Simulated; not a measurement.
**Lattice dynamics of AgBr (model cell, started as NiAs type)**

Aim: the vibrations of AgBr (model cell, started as NiAs type), their spectra, and whether the structure is stable.

Calculated with an electronic-structure code; DFT PBE, scalar-relativistic, plane waves, PAW; PAW set soft_1.

The structure was built from a prototype and need not be the compound's stable phase.

## (1) The structure

Symmetry: P6_3/mmc, No. 194, hexagonal system. The conventional cell has a = 4.266 Å, b = 4.266 Å, c = 6.826 Å, α = 90.00°, β = 90.00°, γ = 120.00°. Nearest to Ag lie 6 Br at 3.00 Å. Br has 6 Ag at 3.00 Å nearest. Farther neighbours and most contacts between anions are not listed.

## (2) Relaxation

The cell and atoms are relaxed, since residual forces and stress would shift the frequencies.

The input, input.yaml:

```yaml
crystal:
  lattice:
    - [4.26626, 0.0, 0.0]
    - [-2.13313, 3.69469, 0.0]
    - [0.0, 0.0, 6.82601]
  atoms:
    - { symbol: Ag, position: [0.0, 0.0, 0.0] }
    - { symbol: Ag, position: [0.0, 0.0, 0.5] }
    - { symbol: Br, position: [0.333333, 0.666667, 0.25] }
    - { symbol: Br, position: [0.666667, 0.333333, 0.75] }
kpoints:
  mp_grid: { grid: [6, 6, 4] }
hamiltonian:
  xc: pbe
  pseudopotentials: { kind: paw, paw: { folder: soft_1 } }
scf:
  occupations: { method: gaussian, width: 0.02 }
output:
  forces: true
  stress: true
  eigenvalues: true
  write_density: true
  write_potential: true
  elf: true
  volumetric_format: npy
relax:
  adjacent_minimum: "off"
  f_tol: 0.005
  max_steps: 80
  cell: { stress_tol: 0.05 }
```

The run is started by

```console
$ dft run input.yaml --threads 4 --pin off --max-ram 10240MiB --backend cpu --events-out ev --progress --plain --runs-dir out
```

Numbers of over 12 decimals in the logs are rounded to 6 here.

The log of the run:

```text
Warning: the atoms were moved onto the symmetric positions of the space group found under crystal.symmetry.tolerance 1.0e-5 (fractional; no operation is sought that the atoms, as they stand in a round, miss by more than twice it, and no atom is moved by as much as it), and the run uses the moved positions. Before a round's move an operation carried an atom to 4.27e-6 Å from where it should land, the largest such dist [...]
Engine: dft, aarch64-unknown-linux-gnu
Pseudopotentials: kind: paw
Pseudopotential: Ag, paw, valence charge 19, recommended cutoff 420 eV (normal), soft_1/Ag.paw
Pseudopotential: Br, paw, valence charge 7, recommended cutoff 420 eV (normal), soft_1/Br.paw
Functional definition: PBE
  parameter kappa = 0.804
  parameter beta = 0.066725
  exchange = pbe_x(kappa = kappa, mu = beta*pi^2/3)
  correlation = pbe_c(beta = beta)
Crystal: 4 atoms, lattice volume = 107.595 Å³
Basis set: ecut = 420 eV, 2069 PW (Γ), exchange–correlation on 60×60×96 points (8 copies of the dense FFT grid, shifted against one another)
Bands: 32, of which v1, the nominal top of the filled ones, is band 26 counted from 1 (25 counted from 0)
Symmetry: 24 space group operations
Space group: P63/mmc (ITA 194), of the structure as read, at distance tolerance 4.8e-5 Å
k-points: 21 of 144
Non-local potential: Ag, projectors of the file, l = 0: 3, l = 1: 2, l = 2: 2, l = 3: 1
Non-local potential: Br, projectors of the file, l = 0: 2, l = 1: 2, l = 2: 2
PAW form: soft (Blöchl's): semilocal exchange-correlation on the pseudo side does not see the compensation charge
PAW one-centre angular grid: Ag, 590 points (default); XC on 64 Gauss nodes
PAW one-centre angular grid: Br, 110 points (default); XC on 64 Gauss nodes
Initial density: superposition of atomic densities (chi_scale 0.1, normalization cell, long waves kept (reshape's long-wave potential 0.00 eV rms))
Initial wavefunctions: pseudopotential atomic-orbital guess
Functional: x = pbe(κ = 0.804, μ = 0.219515), c = pbe(β = 0.066725)
SCF iter   1: F=—  HF=-20749.631505 eV  |F-HF|=—  |Δ(HF+E_count)|=         —  Δρ=4.26e-2  dr2=2.58e0  ethr=3.10e-3  ⟨swp⟩=5.5  Hψ=2608  notcnv=0
preconditioner: auto → Resta (q_TF=auto, 2.417 Å⁻¹)  ε∞=5.7  [insulator: Δε(μ)=0.535 eV  Ē_g=9.899 eV  σ=0.020 eV  W_gap=1.00  n_scr=22 (ndim 8)  ℏωp=21.5 eV  f_vac=0.049  D(μ)=0.00/eV (n_scr^D=0)  ε∞_Penn≈5.7]
SCF iter   2: F=—  HF=-20748.853942 eV  |F-HF|=—  |Δ(HF+E_count)|=   7.78e-1  Δρ=1.12e-2  dr2=1.54e-1  ethr=3.10e-3  ⟨swp⟩=3.0  Hψ=1313  notcnv=0  defer=37
SCF iter   3: F=—  HF=-20748.821463 eV  |F-HF|=—  |Δ(HF+E_count)|=   3.25e-2  Δρ=4.87e-3  dr2=2.18e-2  ethr=2.96e-4  ⟨swp⟩=3.3  Hψ=1142  notcnv=0  defer=37
SCF iter   4: F=—  HF=-20748.820360 eV  |F-HF|=—  |Δ(HF+E_count)|=   1.10e-3  Δρ=1.24e-3  dr2=1.84e-3  ethr=4.19e-5  ⟨swp⟩=3.2  Hψ=1143  notcnv=0  defer=37
SCF iter   5: F=—  HF=-20748.820685 eV  |F-HF|=—  |Δ(HF+E_count)|=   3.26e-4  Δρ=3.29e-4  dr2=2.03e-4  ethr=3.54e-6  ⟨swp⟩=2.0  Hψ=1054  notcnv=0  defer=37
SCF iter   6: F=—  HF=-20748.820875 eV  |F-HF|=—  |Δ(HF+E_count)|=   1.90e-4  Δρ=5.42e-5  dr2=3.60e-6  ethr=3.90e-7  ⟨swp⟩=2.0  Hψ=1063  notcnv=0  defer=37
SCF iter   7: F=—  HF=-20748.820896 eV  |F-HF|=—  |Δ(HF+E_count)|=   2.07e-5  Δρ=1.78e-5  dr2=4.18e-7  ethr=6.93e-9  ⟨swp⟩=2.0  Hψ=1011  notcnv=0  defer=37
SCF iter   8: F=-20748.820897 eV  HF=-20748.820897 eV  |F-HF|=1.08e-8  |Δ(HF+E_count)|=   1.45e-6  Δρ=3.85e-6  dr2=1.74e-8  ethr=1.92e-10  ⟨swp⟩=14.1  Hψ=5208  notcnv=0
SCF 1 converged in 8 iterations: F = -20748.820897 eV  dr2 = 1.74e-8
  greatest PAW one-centre occupation: 1.001 electrons in one spin orbital (limit 2), on the Ag atom at site 1 (counted from 0), in its partial waves of l = 0
relax step   1: F+E_penalty+E_count = -20748.82089739 eV  Δ(F+E_penalty+E_count) = +0.000e0 eV  max|allowed force component| = 1.110e-16 eV/Å  Δτ_max = 0.0000 Å  P = -2.201 GPa  Ω = 107.595 Å³  (8 SCF iters, dr2 threshold 1.00e-7 eV, accepted)
Crystal: 4 atoms, lattice volume = 100.967 Å³
Basis set: ecut = 420 eV, 1925 PW (Γ), exchange–correlation on 60×60×96 points (8 copies of the dense FFT grid, shifted against one another)
Initial density: handed on by an earlier stage of this run
Initial wavefunctions: those handed on with the density
iter 1 solved again at ethr=9.07e-6 eV; its pass at ethr=3.10e-3 eV (dr2=4.71e-3 eV) is discarded
SCF iter   1: F=—  HF=-20748.878369 eV  |F-HF|=—  |Δ(HF+E_count)|=         —  Δρ=1.43e-3  dr2=4.34e-3  ethr=9.07e-6  ⟨swp⟩=2.5  Hψ=3702  notcnv=0
preconditioner: auto → Resta (q_TF=auto, 2.443 Å⁻¹)  ε∞=6.3  [insulator: Δε(μ)=0.623 eV  Ē_g=9.663 eV  σ=0.020 eV  W_gap=1.00  n_scr=22 (ndim 8)  ℏωp=22.2 eV  f_vac=0.054  D(μ)=0.00/eV (n_scr^D=0)  ε∞_Penn≈6.3]
SCF iter   2: F=—  HF=-20748.877277 eV  |F-HF|=—  |Δ(HF+E_count)|=   1.09e-3  Δρ=8.32e-4  dr2=1.24e-3  ethr=8.35e-6  ⟨swp⟩=1.0  Hψ=673  notcnv=0
SCF iter   3: F=—  HF=-20748.876862 eV  |F-HF|=—  |Δ(HF+E_count)|=   4.15e-4  Δρ=2.12e-4  dr2=1.05e-4  ethr=2.39e-6  ⟨swp⟩=2.4  Hψ=1042  notcnv=0
SCF iter   4: F=—  HF=-20748.876881 eV  |F-HF|=—  |Δ(HF+E_count)|=   1.87e-5  Δρ=1.46e-4  dr2=2.08e-5  ethr=2.01e-7  ⟨swp⟩=2.0  Hψ=1004  notcnv=0
SCF iter   5: F=—  HF=-20748.876886 eV  |F-HF|=—  |Δ(HF+E_count)|=   5.09e-6  Δρ=3.66e-5  dr2=1.89e-6  ethr=4.00e-8  ⟨swp⟩=2.0  Hψ=1175  notcnv=0
SCF iter   6: F=-20748.876889 eV  HF=-20748.876889 eV  |F-HF|=6.20e-8  |Δ(HF+E_count)|=   3.09e-6  Δρ=1.25e-5  dr2=1.63e-7  ethr=7.69e-10  ⟨swp⟩=10.9  Hψ=5160  notcnv=0
SCF 2 converged in 6 iterations: F = -20748.876889 eV  dr2 = 1.63e-7
relax step   2: F+E_penalty+E_count = -20748.87688895 eV  Δ(F+E_penalty+E_count) = -5.599e-2 eV  max|allowed force component| = 3.146e-16 eV/Å  Δτ_max = 0.0000 Å  P = -0.149 GPa  Ω = 100.967 Å³  energy of the carried Pulay correction = +1.598e-3 eV  (6 SCF iters, dr2 threshold 4.00e-7 eV, accepted)
Crystal: 4 atoms, lattice volume = 100.282 Å³
Basis set: ecut = 420 eV, 1923 PW (Γ), exchange–correlation on 60×60×96 points (8 copies of the dense FFT grid, shifted against one another)
iter 1 solved again at ethr=4.33e-7 eV; its pass at ethr=3.10e-3 eV (dr2=2.25e-4 eV) is discarded
SCF iter   1: F=—  HF=-20748.881710 eV  |F-HF|=—  |Δ(HF+E_count)|=         —  Δρ=5.21e-4  dr2=2.02e-4  ethr=4.33e-7  ⟨swp⟩=2.4  Hψ=3793  notcnv=0
preconditioner: auto → Resta (q_TF=auto, 2.445 Å⁻¹)  ε∞=6.3  [insulator: Δε(μ)=0.624 eV  Ē_g=9.689 eV  σ=0.020 eV  W_gap=1.00  n_scr=22 (ndim 8)  ℏωp=22.2 eV  f_vac=0.059  D(μ)=0.00/eV (n_scr^D=0)  ε∞_Penn≈6.3]
SCF iter   2: F=—  HF=-20748.881676 eV  |F-HF|=—  |Δ(HF+E_count)|=   3.41e-5  Δρ=2.65e-4  dr2=6.09e-5  ethr=3.88e-7  ⟨swp⟩=2.0  Hψ=1028  notcnv=0
SCF iter   3: F=—  HF=-20748.881664 eV  |F-HF|=—  |Δ(HF+E_count)|=   1.17e-5  Δρ=8.20e-5  dr2=6.46e-6  ethr=1.17e-7  ⟨swp⟩=2.4  Hψ=1073  notcnv=0
SCF iter   4: F=—  HF=-20748.881664 eV  |F-HF|=—  |Δ(HF+E_count)|=   5.63e-7  Δρ=2.39e-5  dr2=8.63e-7  ethr=1.24e-8  ⟨swp⟩=2.0  Hψ=1165  notcnv=0
SCF iter   5: F=-20748.881664 eV  HF=-20748.881664 eV  |F-HF|=7.19e-8  |Δ(HF+E_count)|=   5.11e-7  Δρ=4.94e-6  dr2=4.14e-8  ethr=7.69e-10  ⟨swp⟩=9.7  Hψ=4785  notcnv=0
SCF 3 converged in 5 iterations: F = -20748.881664 eV  dr2 = 4.14e-8
relax step   3: F+E_penalty+E_count = -20748.88166449 eV  Δ(F+E_penalty+E_count) = -4.776e-3 eV  max|allowed force component| = 1.434e-16 eV/Å  Δτ_max = 0.0000 Å  P = +0.098 GPa  Ω = 100.282 Å³  energy of the carried Pulay correction = +1.770e-3 eV  (5 SCF iters, dr2 threshold 4.00e-7 eV, accepted)
[...]
relax step   4: F+E_penalty+E_count = -20748.88594592 eV  Δ(F+E_penalty+E_count) = -4.281e-3 eV  max|allowed force component| = 1.434e-16 eV/Å  Δτ_max = 0.0000 Å  P = +0.042 GPa  Ω = 100.317 Å³  energy of the carried Pulay correction = +1.756e-3 eV  (5 SCF iters, dr2 threshold 1.92e-7 eV, accepted)
[...]
relax step   5: F+E_penalty+E_count = -20748.88668372 eV  Δ(F+E_penalty+E_count) = -7.378e-4 eV  max|allowed force component| = 1.480e-16 eV/Å  Δτ_max = 0.0000 Å  P = +0.008 GPa  Ω = 100.317 Å³  energy of the carried Pulay correction = +1.752e-3 eV  (5 SCF iters, dr2 threshold 3.27e-8 eV, accepted)
Basis set: ecut = 420 eV, 1959 PW (Γ), exchange–correlation on 60×60×90 points (8 copies of the dense FFT grid, shifted against one another)
Initial wavefunctions: pseudopotential atomic-orbital guess (no wavefunctions were taken with the density)
iter 1 solved again at ethr=5.24e-8 eV; its pass at ethr=3.10e-3 eV (dr2=2.72e-5 eV) is discarded
SCF iter   1: F=—  HF=-20748.885016 eV  |F-HF|=—  |Δ(HF+E_count)|=         —  Δρ=1.63e-4  dr2=3.40e-6  ethr=5.24e-8  ⟨swp⟩=4.0  Hψ=4783  notcnv=0
preconditioner: auto → Resta (q_TF=auto, 2.445 Å⁻¹)  ε∞=6.3  [insulator: Δε(μ)=0.608 eV  Ē_g=9.703 eV  σ=0.020 eV  W_gap=1.00  n_scr=22 (ndim 8)  ℏωp=22.2 eV  f_vac=0.061  D(μ)=0.00/eV (n_scr^D=0)  ε∞_Penn≈6.3]
SCF iter   2: F=—  HF=-20748.885024 eV  |F-HF|=—  |Δ(HF+E_count)|=   8.26e-6  Δρ=8.18e-5  dr2=1.14e-6  ethr=6.55e-9  ⟨swp⟩=2.0  Hψ=1191  notcnv=0
SCF iter   3: F=—  HF=-20748.885026 eV  |F-HF|=—  |Δ(HF+E_count)|=   2.28e-6  Δρ=2.49e-5  dr2=8.24e-8  ethr=2.19e-9  ⟨swp⟩=2.3  Hψ=1039  notcnv=0
SCF iter   4: F=—  HF=-20748.885026 eV  |F-HF|=—  |Δ(HF+E_count)|=   2.11e-7  Δρ=1.85e-6  dr2=1.78e-9  ethr=1.58e-10  ⟨swp⟩=2.0  Hψ=1124  notcnv=0
SCF iter   5: F=—  HF=-20748.885026 eV  |F-HF|=—  |Δ(HF+E_count)|=   2.01e-9  Δρ=2.41e-7  dr2=4.54e-11  ethr=3.43e-12  ⟨swp⟩=2.0  Hψ=1193  notcnv=0
SCF iter   6: F=-20748.885026 eV  HF=-20748.885026 eV  |F-HF|=7.28e-12  |Δ(HF+E_count)|=  9.46e-11  Δρ=5.77e-8  dr2=4.03e-12  ethr=1.00e-12  ⟨swp⟩=5.5  Hψ=2840  notcnv=0
SCF 6 converged in 6 iterations: F = -20748.885026 eV  dr2 = 4.03e-12
relax step   6: F+E_penalty+E_count = -20748.88502643 eV  Δ(F+E_penalty+E_count) = +1.657e-3 eV  max|allowed force component| = 1.480e-16 eV/Å  Δτ_max = 0.0000 Å  P = +0.005 GPa  Ω = 100.317 Å³  stress off target by 1.78e-2 GPa  SCF on the basis re-selected at this cell (its energy is not comparable with the rows above)  (6 SCF iters)
basis re-selected at this cell: Δ(F+E_penalty+E_count) = +1.657e-3 eV, ΔP = -0.004 GPa vs the last step (what re-selecting the basis moved, of the pressure what is left beyond the Pulay correction that the steps carried, after the strain that the cell walked since its last selection, with what the two solves' SCF thresholds leave and, on support functions, any second-order correction that the steps lacked; it is no measure of the basis error at this ecutwfc). The dense FFT grid was sized anew with the basis: this SCF ran on 30×30×45 points, the steps before it on 30×30×48, so part of this shift can come from that change (see relax.cell in the input reference). [rest of the remark cut]
SCF converged after 6 iterations
Free energy (F): -20748.885026 eV
Harris-Foulkes:  -20748.885026 eV  (|F-HF|=7.28e-12)
Internal energy: -20748.885026 eV  (E = F + TS)
E sigma→0 (E₀):  -20748.885026 eV
Fermi energy:    7.433057 eV
--- Per-component energies (eV) ---
  E_band       = -767.477830
  E_kinetic    = 1199.056335
  E_local      = -6745.464053  (includes V_loc(G=0)·N_el)
  E_nonlocal   = 171.060613
  E_hartree    = 3120.415621
  E_xc         = -707.630709
  E_vxc        = -614.616204  (∫ρ·V_xc dr)
  E_paw        = -12543.567831  (= ΣΔE_a)
  E_vpaw       = -1018.346481  (= ΣTr[D̂ρ^β])
  E_aug_tail   = 0.000743  (compensation charges beyond the density's cutoff)
  E_ewald      = -5242.755746
  E_smearing   = -0.000000  (= −TS)
  E_closure    = 0.000000  (closes the sum)
  Σ components = -20748.885026   (vs F -20748.885026, Δ=0.00e0)
--- Forces (eV/Å), atoms counted from 1 ---
  atom   1  Ag     0.00000000    -0.00000000     0.00000000
  atom   2  Ag     0.00000000    -0.00000000     0.00000000
  atom   3  Br     0.00000000     0.00000000     0.00000000
  atom   4  Br     0.00000000    -0.00000000    -0.00000000
  max |Σ_I F_I| component: 1.85e-17 eV/Å
--- Stress (GPa, compression-positive) ---
       -0.002139       0.000000       0.000000
       -0.000000      -0.002139       0.000000
        0.000000       0.000000       0.017794
  P = ⅓ Tr σ = 0.0045 GPa (0.045 kbar)
--- Band table (eV; the first three rows and the last of 21) ---
  k-point 0: bands = [... 22 lower, 5.7781, 5.8160, 7.1107, 7.1107, 7.7365, 10.7200, 14.0882, 14.0882, ... 2 higher]
  k-point 1: bands = [... 22 lower, 5.8760, 5.8760, 6.9582, 6.9582, 8.5958, 10.5978, 14.1416, 14.2230, ... 2 higher]
  k-point 2: bands = [... 22 lower, 6.5191, 6.5191, 6.5191, 6.5191, 9.8469, 9.8469, 14.7092, 14.7092, ... 2 higher]
  k-point 20: bands = [... 22 lower, 5.2317, 5.2317, 7.0513, 7.0513, 11.2574, 11.2574, 12.6638, 12.6638, ... 2 higher]
--- Relaxed structure (5 steps of the walk, 5 accepted, 1 SCFs on fresh bases) ---
  F+E_penalty+E_count = -20748.88502643 eV   max|allowed force component| = 1.480e-16 eV/Å   (the final SCF, on the basis selected at the relaxed cell)
  cell:  # Å, volume = 100.3170 Å³
    - [4.268984, 0.0, 0.0]
    - [-2.134492, 3.697049, 0.0]
    - [0.0, 0.0, 6.356162]
  atoms:
    - { symbol: Ag, position: [0, 0, 0] }
    - { symbol: Ag, position: [0, 0, 0.5] }
    - { symbol: Br, position: [0.333333, 0.666667, 0.25] }
    - { symbol: Br, position: [0.666667, 0.333333, 0.75] }
```

Run time: 5.7 s. Hardware: 4 threads of Arm Neoverse V2, shared host; peak memory 0.47 GiB; 21 s of CPU time.

Step by step:

```
step  energy less that of the first step (eV)  largest force component (eV/Å)  pressure (GPa)  volume (Å³)
   1                                   0.0000                          0.0000           -2.20       107.60
   2                                  -0.0560                          0.0000           -0.15       100.97
   3                                  -0.0608                          0.0000            0.10       100.28
   4                                  -0.0650                          0.0000            0.04       100.32
   5                                  -0.0658                          0.0000            0.01       100.32
  6*                                  -0.0641                          0.0000            0.00       100.32
```

Relaxation steps marked * repeat the geometry before them on a plane-wave basis chosen anew for their cell, so energy and pressure can jump there.

Forces are held to the 24 operations that the run works with; a distortion that breaks them can't arise in this run.

```
conventional cell, symmetrised  before  after  change
                         a (Å)   4.266  4.269  +0.1 %
                         b (Å)   4.266  4.269  +0.1 %
                         c (Å)   6.826  6.356  -6.9 %
              volume (Å³/atom)   26.90  25.08  -6.8 %
```

The relaxed structure:

```xyz
4
Lattice="4.2690 0.0000 0.0000 -2.1345 3.6970 0.0000 0.0000 0.0000 6.3562" Properties=species:S:1:pos:R:3 pbc="T T T"
Ag    0.0000    0.0000    0.0000
Ag    0.0000    0.0000    3.1781
Br    0.0000    2.4647    1.5890
Br    2.1345    1.2323    4.7671
```

Numbers from this step:

* pressure: 0.004505 GPa
* gap on the k-mesh: 0.6077 eV
* volume per atom: 25.08 Å³
* direct gap on mesh: 0.6259 eV

Electrostatic potential energy in the ac plane at fractional y = 1.000, with atoms of Ag within 0.2 Å of it. With pseudopotentials it is smooth inside the atoms' cores, unlike the true potential.

Ten even steps from '_' (-18 eV) to '@' (12 eV), each cell a mean:
```
==..__++%%@@@@@@@@@@%%--__::
____::##@@@@@@@@@@@@%%++..__
--==##%%@@@@@@@@@@@@@@%%**--
%%%%@@@@@@@@@@@@@@@@@@@@%%%%
@@@@@@@@@@@@@@%%@@@@@@@@@@@@
%%%%@@@@@@@@@@@@@@@@@@@@@@%%
++**%%@@@@@@@@@@@@@@@@%%##**
__..==%%@@@@@@@@@@@@@@##::__
::____++%%@@@@@@@@@@%%==__..
%%::__==%%@@@@@@@@@@##::__==
==..__++%%@@@@@@@@@@%%--__::
____::##@@@@@@@@@@@@%%++..__
--==##%%@@@@@@@@@@@@@@%%**--
%%%%@@@@@@@@@@@@@@@@@@@@%%%%
@@@@@@@@@@@@@@%%@@@@@@@@@@@@
%%%%@@@@@@@@@@@@@@@@@@@@@@%%
++**%%@@@@@@@@@@@@@@@@%%##**
__..==%%@@@@@@@@@@@@@@##::__
::____++%%@@@@@@@@@@%%==__..
%%::__==%%@@@@@@@@@@##::__==
```
Columns run along a (4.3 Å; values clipped at the 3rd and 97th percentile), rows up along c (6.4 Å). Atoms in or near the plane, at fractional coordinates: Ag at (0.00, 0.00), Ag at (0.00, 0.50).

ELF in the ac plane at fractional y = 1.000, with atoms of Ag within 0.2 Å of it. It is the smooth field of the valence electrons, not physical close to the nuclei.

Ten even steps from '_' (0.05) to '@' (0.81), each cell a mean:
```
%%**++::..__________..--++##
++++--..__..::::..__..::==++
----..__..--++**==::__..::--
....____::++##%%##==..____..
______..--**%%%%%%++::______
..____..::**%%%%##++::______
::::..__..==**##++--..__..::
++==--..__..----::..__..--==
##**==::____________..--++**
@@##++--..__________..==**%%
%%**++::..__________..--++##
++++--..__..::::..__..::==++
----..__..--++**==::__..::--
....____::++##%%##==..____..
______..--**%%%%%%++::______
..____..::**%%%%##++::______
::::..__..==**##++--..__..::
++==--..__..----::..__..--==
##**==::____________..--++**
@@##++--..__________..==**%%
```
Columns run along a (4.3 Å), rows up along c (6.4 Å). Atoms in or near the plane, at fractional coordinates: Ag at (0.00, 0.00), Ag at (0.00, 0.50).

Valence density in the ac plane at fractional y = 1.000, with atoms of Ag within 0.2 Å of it. It is the smooth field of the valence electrons, not physical close to the nuclei.

Ten steps, logarithmic in the rise over the least value, from '_' (0 e/Å³) to '@' (21 e/Å³), each cell a mean:
```
@@%%**--..__________..==##%%
##**==::____________..::++##
==--::..______________..::--
....________......______....
__________........__________
..__________......__________
--::..________________....::
**++--..______________::==++
%%##++::____________..--**%%
@@@@**--..__________..==##@@
@@%%**--..__________..==##%%
##**==::____________..::++##
==--::..______________..::--
....________......______....
__________........__________
..__________......__________
--::..________________....::
**++--..______________::==++
%%##++::____________..--**%%
@@@@**--..__________..==##@@
```
Columns run along a (4.3 Å), rows up along c (6.4 Å). Atoms in or near the plane, at fractional coordinates: Ag at (0.00, 0.00), Ag at (0.00, 0.50).

In this step the volume went from 26.90 to 25.08 Å³/atom.

(Part 1 of 3 ends here.)

[Logs are printed without paths, hosts, clocks, repeated set-up lines and the standing remarks that a program may print on its own settings, such as how far it seeks lower states.]

[Hosts, paths, dates, database ids (printed as entryN), source tags and the programs' standing remarks are cut or masked in the printed files.]
